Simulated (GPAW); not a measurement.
Two runs on BiAs (buckled honeycomb monolayer).

The cell holds 2 atoms: 1 As and 1 Bi. Cell: a = 3.882 Å, b = 3.882 Å, c = 12.500 Å, α = 90.0°, β = 90.0°, γ = 120.0°. Vacuum lies along c.

```xyz
2
Lattice="3.8825 0.0000 0.0000 -1.9412 3.3623 0.0000 0.0000 0.0000 12.5000" Properties=species:S:1:pos:R:3
As    0.0000    2.2415    5.4775
Bi    1.9412    1.1208    7.0225
```

The structure was relaxed with LDA. The runs that relaxed it are not among those shown. Spin-orbit coupling is left out unless a run names it.

The first (GPAW, one-shot HSE06 on LDA, PAW, 6×6×1 mesh, static) moved the gap on the mesh from 1.16 eV to 1.79 eV.

What gap does the second give (GPAW, one-shot Hartree-Fock on LDA, PAW, 6×6×1 mesh, static)?

5.67 eV, that is +3.88 eV from the first. Without screening, exchange opens the gap far too much.

Measured cost of this study's runs, whether or not they are used above (GPAW, BiAs, 2 atoms, cutoff 450 eV), all on 8 MPI ranks of Intel Xeon at 2.60GHz (Ice Lake), shared host:

| run | level | k-mesh | wall time |
| --- | --- | --- | --- |
| SCF | LDA | 9×9×1 | 5.7 s |
| hybrid levels | HSE06 on LDA | 6×6×1 | 4 s |
| hybrid levels | Hartree-Fock on LDA | 6×6×1 | 3.9 s |

Each time is that of one step. Some steps read the files of earlier runs, which need not all be listed here.

[Paths, hosts, dates, memory and timing lines, banners, echoed tables and standing remarks are left out of the program output.]

[Logs are printed without paths, hosts, clocks, repeated set-up lines and the standing remarks that a program may print on its own settings, such as how far it seeks lower states.]

[Runs of the session that timed out or met a known fault of the program may be left out.]

[Hosts, paths, dates, database ids (printed as entryN), source tags and the programs' standing remarks are cut or masked in the printed files.]
